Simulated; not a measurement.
# LiCl (001) on Pb(100): work function and capacitance

Wanted: Δφ, ε and EOT of LiCl (001) on Pb(100).

Method: plane-wave DFT, PBE-D3(BJ), built-in PAW (set soft_1); PAW set soft_1, in the first sound run; inputs show where later runs differ.

This is a report of a sequence of runs, with most program output left out.

## 1. Set-up

The cell holds 4 atoms: 4 Pb. Its edges and angles: a = 3.635 Å, b = 3.635 Å, c = 25.205 Å, α = 90.0°, β = 90.0°, γ = 90.0°. Vacuum lies along c.

As a file:

```cif
data_structure
_symmetry_space_group_name_H-M 'P 1'
_symmetry_Int_Tables_number 1
_cell_length_a 3.6345
_cell_length_b 3.6345
_cell_length_c 25.2046
_cell_angle_alpha 90.000
_cell_angle_beta 90.000
_cell_angle_gamma 90.000
_cell_volume 332.95
loop_
_atom_site_label
_atom_site_type_symbol
_atom_site_fract_x
_atom_site_fract_y
_atom_site_fract_z
_atom_site_occupancy
Pb1 Pb 0.50000 0.50000 0.35708 1
Pb2 Pb 0.00000 0.00000 0.45236 1
Pb3 Pb 0.50000 0.50000 0.54764 1
Pb4 Pb 0.00000 0.00000 0.64292 1
```

## 2. The bare metal

The metal alone, strained to the film's lattice, gives the work function from which the change is counted. The dipole correction removes the false field that a one-sided slab makes across the periodic vacuum, so each face gets a flat vacuum level of its own.

input.yaml

```yaml
crystal:
  lattice:
    - [3.63452886, 0.0, 0.0]
    - [0.0, 3.63452886, 0.0]
    - [0.0, 0.0, 25.2046041098]
  atoms:
    - { symbol: Pb, position: [0.5, 0.5, 0.3570776181] }
    - { symbol: Pb, position: [0.0, 0.0, 0.452359206] }
    - { symbol: Pb, position: [0.5, 0.5, 0.547640794] }
    - { symbol: Pb, position: [0.0, 0.0, 0.6429223819] }
kpoints:
  mp_grid: { grid: [10, 10, 1] }
hamiltonian:
  xc: pbe
  dispersion: d3bj
  pseudopotentials: { kind: paw, paw: { folder: soft_1 } }
scf:
  occupations: { method: fermi_dirac, width: 0.1 }
  convergence: { dr2_threshold: 1.0e-09 }
efield:
  axis: 3
  dipole_correction: true
  ramp_position: 0.97
  ramp_width: 0.06
relax:
  f_tol: 0.01
  max_steps: 90
  constraints: [{ sites: [0, 1] }]
output:
  write_potential: true
  write_density: true
  volumetric_format: npy
```

Started as:

```console
$ dft run input.yaml --threads 4 --pin off --max-ram 8192MiB --backend cpu --events-out ev --progress --plain --runs-dir out
```

The job ended after 27 s (4 threads of Arm Neoverse V1, shared host; peak memory 0.65 GiB; 1.7 min of CPU time).

The steps of the relaxation:

```csv
step,energy less that of the first step (eV),largest force component (eV/Å)
1,0.0000,0.3510
2,-0.0105,0.1132
3,-0.0133,0.0445
4,-0.0135,0.0329
5,-0.0136,0.0021
```

Forces are held to the 8 operations that the run works with; a distortion that breaks them can't arise in this run.

The atoms that moved most (Å):

```csv
atom,dx,dy,dz,length
Pb3,0.000,0.000,0.095,0.095
Pb4,0.000,0.000,0.027,0.027
```

The relaxed structure:

```cif
data_structure
_symmetry_space_group_name_H-M 'P 1'
_symmetry_Int_Tables_number 1
_cell_length_a 3.6345
_cell_length_b 3.6345
_cell_length_c 25.2046
_cell_angle_alpha 90.000
_cell_angle_beta 90.000
_cell_angle_gamma 90.000
_cell_volume 332.95
loop_
_atom_site_label
_atom_site_type_symbol
_atom_site_fract_x
_atom_site_fract_y
_atom_site_fract_z
_atom_site_occupancy
Pb1 Pb 0.50000 0.50000 0.35708 1
Pb2 Pb 0.00000 0.00000 0.45236 1
Pb3 Pb 0.50000 0.50000 0.55141 1
Pb4 Pb 0.00000 0.00000 0.64400 1
```

Numbers from this step:

```
energy at zero smearing   : -47636.0143 eV
work function, upper face : 3.897 eV
dipole along the normal   : -7.14e-4 e·Å
```

Running mean over 2.402 and then 2.57 Å of the planar mean; the ramp of the sawtooth is left out. Electron's electrostatic potential energy less the Fermi level against z:

z (Å), electron's electrostatic potential energy less the Fermi level (eV) and a bar from the least value:
```
      3.5       3.89 ##############################
      4.0       3.88 ##############################
      4.5       3.88 ##############################
      5.0       3.86 ##############################
      5.5       3.79 ##############################
      6.0       3.56 #############################
      6.5       2.93 ###########################
      7.0       1.80 #######################
      7.5       0.29 ##################
      8.0      -1.35 #############
      8.5      -2.89 ########
      9.0      -4.07 ####
      9.5      -4.74 ##
     10.0      -4.99 #
     10.5      -5.03 #
     11.0      -4.98 #
     11.5      -4.90 #
     12.0      -4.83 #
     12.5      -4.80 #
     13.0      -4.83 #
     13.5      -4.93 #
     14.0      -5.08 #
     14.5      -5.21 
     15.0      -5.24 
     15.5      -5.11 
     16.0      -4.60 ##
     16.5      -3.59 #####
     17.0      -2.12 ##########
     17.5      -0.47 ################
     18.0       1.14 #####################
     18.5       2.48 #########################
     19.0       3.34 ############################
     19.5       3.72 #############################
     20.0       3.84 ##############################
     20.5       3.88 ##############################
     21.0       3.89 ##############################
     21.5       3.90 ##############################
     22.0       3.90 ##############################
```

The relaxation took 5 steps and lowered the energy by 0.014 eV; the largest force on the free atoms ends at 0.0021 eV/Å.

The work function of the upper face is 3.90 eV.

## 3. Film on the metal, relaxed, 6 atoms, units 1

System of this step: 1 unit of LiCl (001) on Pb(100). The cell holds 6 atoms: 4 Pb, 1 Li and 1 Cl. Its edges and angles: a = 3.635 Å, b = 3.635 Å, c = 28.082 Å, α = 90.0°, β = 90.0°, γ = 90.0°. Regions: metal, 4 atoms (4 Pb); film, 2 atoms (1 Li and 1 Cl). Vacuum lies along c.

The structure is relaxed first, because levels and dipoles at a surface follow the positions of the outer atoms.

input.yaml, the sections that differ from step 2:

```yaml
crystal:
  lattice:
    - [3.63452886, 0.0, 0.0]
    - [0.0, 3.63452886, 0.0]
    - [0.0, 0.0, 28.0816041098]
  atoms:
    - { symbol: Pb, position: [0.5, 0.5, 0.3204945118] }
    - { symbol: Pb, position: [0.0, 0.0, 0.4060143665] }
    - { symbol: Pb, position: [0.5, 0.5, 0.4915342212] }
    - { symbol: Pb, position: [0.0, 0.0, 0.5770540759] }
    - { symbol: Li, position: [0.0, 0.0, 0.6795054882] }
    - { symbol: Cl, position: [0.5, 0.5, 0.6795054882] }
# kpoints, hamiltonian, scf, efield, relax, output: as in step 2
```

Run time: 47 s. Hardware: 4 threads; peak memory 0.76 GiB; 3 min of CPU time.

Relaxation path:

```csv
step,energy less that of the first step (eV),largest force component (eV/Å)
1,0.0000,0.8168
2,-0.1041,0.1905
3,-0.1229,0.0924
4,-0.1289,0.0500
5,-0.1304,0.0167
6,-0.1306,0.0020
```

Forces are held to the 8 operations that the run works with; a distortion that breaks them can't arise in this run.

The atoms that moved most (Å):

```csv
atom,dx,dy,dz,length
Cl6,0.000,0.000,0.455,0.455
Li5,0.000,0.000,0.436,0.436
Pb3,0.000,0.000,0.112,0.112
Pb4,0.000,0.000,-0.074,0.074
```

The relaxed structure:

```cif
data_structure
_symmetry_space_group_name_H-M 'P 1'
_symmetry_Int_Tables_number 1
_cell_length_a 3.6345
_cell_length_b 3.6345
_cell_length_c 28.0816
_cell_angle_alpha 90.000
_cell_angle_beta 90.000
_cell_angle_gamma 90.000
_cell_volume 370.95
loop_
_atom_site_label
_atom_site_type_symbol
_atom_site_fract_x
_atom_site_fract_y
_atom_site_fract_z
_atom_site_occupancy
Pb1 Pb 0.50000 0.50000 0.32049 1
Pb2 Pb 0.00000 0.00000 0.40601 1
Pb3 Pb 0.50000 0.50000 0.49551 1
Pb4 Pb 0.00000 0.00000 0.57443 1
Li5 Li 0.00000 0.00000 0.69504 1
Cl6 Cl 0.50000 0.50000 0.69572 1
```

Numbers from this step:

* energy at zero smearing: -48923.8923 eV
* work function, upper face: 4.011 eV
* work function, lower face: 3.911 eV
* dipole along the normal: -0.007310 e·Å
* step between the vacuum levels: 0.1001 eV

Running mean over 2.402 and then 2.57 Å of the planar mean; the ramp of the sawtooth is left out. Electron's electrostatic potential energy less the Fermi level against z:

z (Å), electron's electrostatic potential energy less the Fermi level (eV) and a bar from the least value:
```
        4       3.91 ##############################
        5       3.88 ##############################
        6       3.58 #############################
        7       1.82 #######################
        8      -1.35 #############
        9      -4.07 #####
       10      -4.99 ##
       11      -4.97 ##
       12      -4.78 ###
       13      -4.82 ##
       14      -5.32 #
       15      -5.61 
       16      -4.72 ###
       17      -2.28 ##########
       18      -1.01 ##############
       19      -1.40 #############
       20      -1.13 ##############
       21       1.25 #####################
       22       3.40 ############################
       23       3.98 ##############################
       24       4.01 ##############################
       25       4.01 ##############################
```

The relaxation took 6 steps and lowered the energy by 0.13 eV; the largest force on the free atoms ends at 0.0020 eV/Å.

The work function is now 4.01 eV, +0.11 eV from the bare metal.

## 4. Single point, 6 atoms, units 1, field 0.1 V/Å

A sawtooth potential applies the field, turning back in the middle of the vacuum. With the dipole correction the typed value is the field outside the slab. The induced dipole is small, so the SCF threshold is tight.

input.yaml, the sections that differ from step 3:

```yaml
crystal:
  lattice:
    - [3.63452886, 0.0, 0.0]
    - [0.0, 3.63452886, 0.0]
    - [0.0, 0.0, 28.0816041098]
  atoms:
    - { symbol: Pb, position: [0.5, 0.5, 0.3204945118] }
    - { symbol: Pb, position: [0.0, 0.0, 0.4060143665] }
    - { symbol: Pb, position: [0.5, 0.5, 0.4955064265] }
    - { symbol: Pb, position: [0.0, 0.0, 0.574426894] }
    - { symbol: Li, position: [0.0, 0.0, 0.6950397662] }
    - { symbol: Cl, position: [0.5, 0.5, 0.6957151269] }
scf:
  occupations: { method: fermi_dirac, width: 0.1 }
  convergence: { dr2_threshold: 1.0e-10 }
efield:
  axis: 3
  dipole_correction: true
  ramp_position: 0.9628
  ramp_width: 0.0906
  amplitude: 0.1
# kpoints, hamiltonian, output: as in step 3
# relax: removed
```

The job ended after 14 s (4 threads; peak memory 0.78 GiB; 53 s of CPU time).

This step gave:

| Quantity | Value |
| --- | --- |
| energy at zero smearing | -48923.8961 eV |
| dipole along the normal | 0.08374 e·Å |

The dipole is 0.0837 e·Å.

## 5. Single point, 6 atoms, units 1, field -0.1 V/Å

Edit input.yaml of step 4 so:

```diff
@@ -26,3 +26,3 @@
   ramp_width: 0.0906
-  amplitude: 0.1
+  amplitude: -0.1
 output:
```

It took 15 s on 4 threads; peak memory 0.78 GiB; 57 s of CPU time.

Numbers from this step:

```
energy at zero smearing : -48923.8975 eV
dipole along the normal : -0.09819 e·Å
```

The dipole is -0.0982 e·Å.

## 6. Response with the atoms held, 6 atoms, units 1

This step: plane-wave DFT, PBE-D3(BJ), built-in PAW (set soft_1); a film on a metal in a field, atoms held; PAW set soft_1.

The two fields give this film's response with the atoms held: the electronic part.

Numbers from this step:

| Property | Result |
| --- | --- |
| equivalent conductor thickness p/(ε₀AE) | 12.46 Å |
| distance between the outer atoms | 10.54 Å |
| vacuum-equivalent thickness | -0.1970 Å |
| film thickness | 3.406 Å |

Local field over the applied field, running mean. From the potentials at -0.1 and 0.1 V/Å; running mean over 2.402 and then 2.57 Å. Table of local field over applied field by z:

z (Å), local field over applied field and a bar from the least value:
```
        5      0.957 ##############################
        6      0.838 ##########################
        7      0.595 ##################
        8      0.299 #########
        9      0.084 ###
       10     -0.002 
       11     -0.006 
       12      0.009 
       13      0.011 
       14     -0.002 
       15      0.002 
       16      0.068 ##
       17      0.189 ######
       18      0.280 #########
       19      0.318 ##########
       20      0.425 #############
       21      0.650 ####################
       22      0.867 ###########################
       23      0.972 ##############################
```

Electrons, planar mean, per unit field. The induced electron density by z:

```csv
z (Å),induced electron density (e/Å³ per V/Å)
4.5,5.6e-5
5.0,1.3e-4
5.5,2.9e-4
6.0,6.1e-4
6.5,0.00123
7.0,0.00223
7.5,0.00318
8.0,0.00261
8.5,5.7e-4
9.0,7.7e-5
9.5,-3.9e-5
10.0,4.7e-4
10.5,-2.6e-5
11.0,-3.1e-4
11.5,-3.4e-4
12.0,-1.4e-4
12.5,-6.8e-5
13.0,2.1e-4
13.5,2.4e-4
14.0,3.9e-4
14.5,3.0e-5
15.0,-4.2e-4
15.5,-5.9e-5
16.0,-1.4e-4
16.5,-6.1e-4
17.0,-0.00188
17.5,-0.00211
18.0,-3.3e-4
18.5,0.00176
19.0,0.00149
19.5,2.9e-5
20.0,-0.00164
20.5,-0.00344
21.0,-0.00236
21.5,-0.00108
22.0,-4.3e-4
22.5,-1.6e-4
23.0,-5.4e-5
23.5,-1.8e-5
```

By hand: between -0.1 and 0.1 V/Å the dipole changes by 0.1819 e·Å, a slope of 0.9097 e·Å²/V. A perfect conductor of thickness t has p = ε₀AEt, so t = 180.95 × 0.9097 / 13.210 = 12.46 Å (e/ε₀ = 180.95 V·Å, A in Å²).

From the metal's top layer to the film's top atom it is 3.4 Å, gap included. Seen from far outside, the potential is that of a bare conductor whose surface lies 0.20 Å over the top atom: the vacuum-equivalent thickness, -0.20 Å.

## 7. Film on the metal, relaxed, 8 atoms, units 2

This step: plane-wave DFT, PBE-D3(BJ), built-in PAW (set soft_1); PAW set soft_1.

System of this step: 2 units of LiCl (001) on Pb(100). The cell holds 8 atoms: 4 Pb, 2 Li and 2 Cl. Its edges and angles: a = 3.635 Å, b = 3.635 Å, c = 30.652 Å, α = 90.0°, β = 90.0°, γ = 90.0°. Regions: metal, 4 atoms (4 Pb); film, 4 atoms (2 Li and 2 Cl). Vacuum lies along c.

The next thickness, treated alike, to see whether the work function has settled and what the added layers screen.

input.yaml

```yaml
crystal:
  lattice:
    - [3.63452886, 0.0, 0.0]
    - [0.0, 3.63452886, 0.0]
    - [0.0, 0.0, 30.6516041098]
  atoms:
    - { symbol: Pb, position: [0.5, 0.5, 0.2936224795] }
    - { symbol: Pb, position: [0.0, 0.0, 0.3719718767] }
    - { symbol: Pb, position: [0.5, 0.5, 0.4503212738] }
    - { symbol: Pb, position: [0.0, 0.0, 0.5286706709] }
    - { symbol: Li, position: [0.0, 0.0, 0.6225319902] }
    - { symbol: Cl, position: [0.5, 0.5, 0.6225319902] }
    - { symbol: Li, position: [0.5, 0.5, 0.7063775205] }
    - { symbol: Cl, position: [0.0, 0.0, 0.7063775205] }
kpoints:
  mp_grid: { grid: [10, 10, 1] }
hamiltonian:
  xc: pbe
  dispersion: d3bj
  pseudopotentials: { kind: paw, paw: { folder: soft_1 } }
scf:
  occupations: { method: fermi_dirac, width: 0.1 }
  convergence: { dr2_threshold: 1.0e-09 }
efield:
  axis: 3
  dipole_correction: true
  ramp_position: 0.97
  ramp_width: 0.06
relax:
  f_tol: 0.01
  max_steps: 90
  constraints: [{ sites: [0, 1] }]
output:
  dos: { projected: true, e_range: [-8, 6] }
  bader: true
  write_potential: true
  write_density: true
  volumetric_format: npy
  elf: true
```

Run time: 84 s. Hardware: 4 threads; peak memory 0.92 GiB; 5.4 min of CPU time.

Step by step:

```csv
step,energy less that of the first step (eV),largest force component (eV/Å)
1,0.0000,0.7904
2,-0.1515,0.3793
3,-0.1974,0.1092
4,-0.2040,0.0510
5,-0.2070,0.0296
6,-0.2081,0.0017
```

Forces are held to the 8 operations that the run works with; a distortion that breaks them can't arise in this run.

The atoms that moved most (Å):

```csv
atom,dx,dy,dz,length
Li5,0.000,0.000,0.557,0.557
Cl8,0.000,0.000,0.396,0.396
Cl6,0.000,0.000,0.311,0.311
Li7,0.000,0.000,0.137,0.137
Pb3,0.000,0.000,0.109,0.109
Pb4,0.000,0.000,-0.073,0.073
```

Numbers from this step:

* energy at zero smearing: -50212.2767 eV
* work function, upper face: 3.917 eV
* dipole along the normal: -2.31e-4 e·Å

The density of states has structure finer than the step of the table below, so its rows give means over 0.25 eV, whole bins alone (the curve runs from -8 to 1.51 eV). Peaks (eV: height): -7.050: 7.67, -5.370: 10.0, -5.050: 10.1, -4.250: 9.02, -4.000: 8.98, -3.860: 9.05, -3.540: 11.1.

Table of density of states by energy, zero at the Fermi level; means over each step:

```csv
energy (eV),density of states (states/eV a cell)
-7.75,3.44
-7.50,2.70
-7.25,2.81
-7.00,5.28
-6.75,0.296
-6.50,0
-6.25,0
-6.00,0
-5.75,0
-5.50,3.18
-5.25,5.89
-5.00,4.71
-4.75,1.63
-4.50,3.51
-4.25,5.95
-4.00,7.27
-3.75,6.38
-3.50,7.46
-3.25,1.57
-3.00,1.26
-2.75,1.67
-2.50,2.56
-2.25,2.67
-2.00,2.11
-1.75,5.19
-1.50,3.30
-1.25,1.93
-1.00,1.88
-0.75,2.93
-0.50,2.63
-0.25,1.82
0.00,2.07
0.25,1.93
0.50,2.18
0.75,2.84
1.00,4.02
1.25,3.35
```

Projected DOS per atom over height of the atomic layer and energy from the Fermi level. Layers: Pb Pb Pb Pb LiCl LiCl from below.

Ten even steps from '0' (0.00 states/eV) to '9' (1.89 states/eV), each cell a mean:
```
432400
533500
321300
311300
322300
322300
222200
655500
134200
134200
111100
000067
000089
000076
000032
000077
000021
000000
000000
344400
333300
533400
```
Columns: height of the atomic layer (Å) from 9 to 21.9 (not evenly spaced); rows upwards: energy from the Fermi level (eV) from -7.95 to 1.51.

Electrostatic potential energy in the ca plane at fractional y = 0.000, with atoms of Pb and Li and Cl within 0.2 Å of it. With pseudopotentials it is smooth inside the atoms' cores, unlike the true potential.

Ten even steps from '0' (-40 eV) to '9' (6 eV), each cell a mean:
```
97300005899999830000489997413788300169999999
98620137999999862013799998767899743589999999
99876688999999987668899999999999998999999999
99999999999999999999999999999999999999999999
99999999999999999999999999999999999999999999
99988889999999998888999999999999999999999999
99753468999999985336899999888999876899999999
98400016899999850001689998645898511379999999
97201104899999720110489987302687200059999999
```
Columns run along c (16.0 Å, from fractional 0.32 to 0.84 of the cell; values clipped at the 3rd and 97th percentile), rows up along a (3.6 Å). Atoms in or near the plane, at fractional coordinates: Pb at (0.37, 0.00), Pb at (0.53, 0.00), Li at (0.64, 0.00), Cl at (0.72, 0.00).

Valence density in the ca plane at fractional y = 0.000, with atoms of Pb and Li and Cl within 0.2 Å of it. It is the smooth field of the valence electrons, not physical close to the nuclei.

Values in e/Å³, 5 rows by 16 columns, each cell a mean:
```
0.3 3.6 1.6 0.1 0.1 0.7 4.0 0.8 0.0 0.7 0.9 0.6 1.4 0.4 0.0 0.0
0.1 0.4 0.2 0.1 0.1 0.2 0.4 0.1 0.0 0.0 0.0 0.1 0.3 0.1 0.0 0.0
0.1 0.1 0.1 0.1 0.1 0.1 0.1 0.1 0.0 0.0 0.0 0.0 0.1 0.0 0.0 0.0
0.1 0.8 0.4 0.1 0.1 0.2 0.9 0.2 0.0 0.0 0.0 0.2 0.6 0.1 0.0 0.0
0.4 4.8 2.1 0.1 0.1 1.0 5.3 1.0 0.0 1.4 1.8 0.7 1.4 0.5 0.0 0.0
```
Columns run along c (16.0 Å, from fractional 0.32 to 0.84 of the cell), rows up along a (3.6 Å). Atoms in or near the plane, at fractional coordinates: Pb at (0.37, 0.00), Pb at (0.53, 0.00), Li at (0.64, 0.00), Cl at (0.72, 0.00).

ELF in the ca plane at fractional y = 0.000, with atoms of Pb and Li and Cl within 0.2 Å of it. It is the smooth field of the valence electrons, not physical close to the nuclei.

Ten even steps from '0' (0.00 × 1e-1) to '9' (9.77 × 1e-1), each cell a mean:
```
23420034321112342003454100595048865887521000
23343343211112234334442000000037888886420000
22333333211112233344431000000013677764200000
22222221111112222222210000000000122210000000
22222111111112222222100000000000000000000000
22233322111112223333320000000001455532100000
22344443211112233444441000000025788875310000
23431244311112333124443100142048887887520000
23410024321112341002454100797058843788521000
```
Columns run along c (16.0 Å, from fractional 0.32 to 0.84 of the cell), rows up along a (3.6 Å). Atoms in or near the plane, at fractional coordinates: Pb at (0.37, 0.00), Pb at (0.53, 0.00), Li at (0.64, 0.00), Cl at (0.72, 0.00).

The relaxation took 6 steps and lowered the energy by 0.21 eV; the largest force on the free atoms ends at 0.0017 eV/Å.

The work function is now 3.92 eV, +0.02 eV from the bare metal.

## 8. Atoms held, 8 atoms, units 2, field 0.1 V/Å

input.yaml

```yaml
crystal:
  lattice:
    - [3.63452886, 0.0, 0.0]
    - [0.0, 3.63452886, 0.0]
    - [0.0, 0.0, 30.6516041098]
  atoms:
    - { symbol: Pb, position: [0.5, 0.5, 0.2936224795] }
    - { symbol: Pb, position: [0.0, 0.0, 0.3719718767] }
    - { symbol: Pb, position: [0.5, 0.5, 0.4538852135] }
    - { symbol: Pb, position: [0.0, 0.0, 0.5262798627] }
    - { symbol: Li, position: [0.0, 0.0, 0.6407081632] }
    - { symbol: Cl, position: [0.5, 0.5, 0.6326818799] }
    - { symbol: Li, position: [0.5, 0.5, 0.7108544989] }
    - { symbol: Cl, position: [0.0, 0.0, 0.7192998618] }
kpoints:
  mp_grid: { grid: [10, 10, 1] }
hamiltonian:
  xc: pbe
  dispersion: d3bj
  pseudopotentials: { kind: paw, paw: { folder: soft_1 } }
scf:
  occupations: { method: fermi_dirac, width: 0.1 }
  convergence: { dr2_threshold: 1.0e-10 }
efield:
  axis: 3
  dipole_correction: true
  ramp_position: 0.964
  ramp_width: 0.085
  amplitude: 0.1
output:
  write_potential: true
  write_density: true
  volumetric_format: npy
```

Wall time 24 s (4 threads); peak memory 0.89 GiB.

The dipole is 0.102 e·Å.

## 9. Atoms held, 8 atoms, units 2, field -0.1 V/Å

Edit input.yaml of step 8 so:

```diff
@@ -28,3 +28,3 @@
   ramp_width: 0.085
-  amplitude: 0.1
+  amplitude: -0.1
 output:
```

Wall time 22 s (4 threads); peak memory 0.89 GiB.

The dipole is -0.102 e·Å.

[end of part 1 of 2]

[Logs are printed without paths, hosts, clocks, repeated set-up lines and the standing remarks that a program may print on its own settings, such as how far it seeks lower states.]

[Hosts, paths, dates, database ids (printed as entryN), source tags and the programs' standing remarks are cut or masked in the printed files.]

[Maps of the electrostatic potential energy from the program leave out the sawtooth potential of an applied field or a dipole correction, so their vacuum need not be flat; planar profiles and work functions include it.]
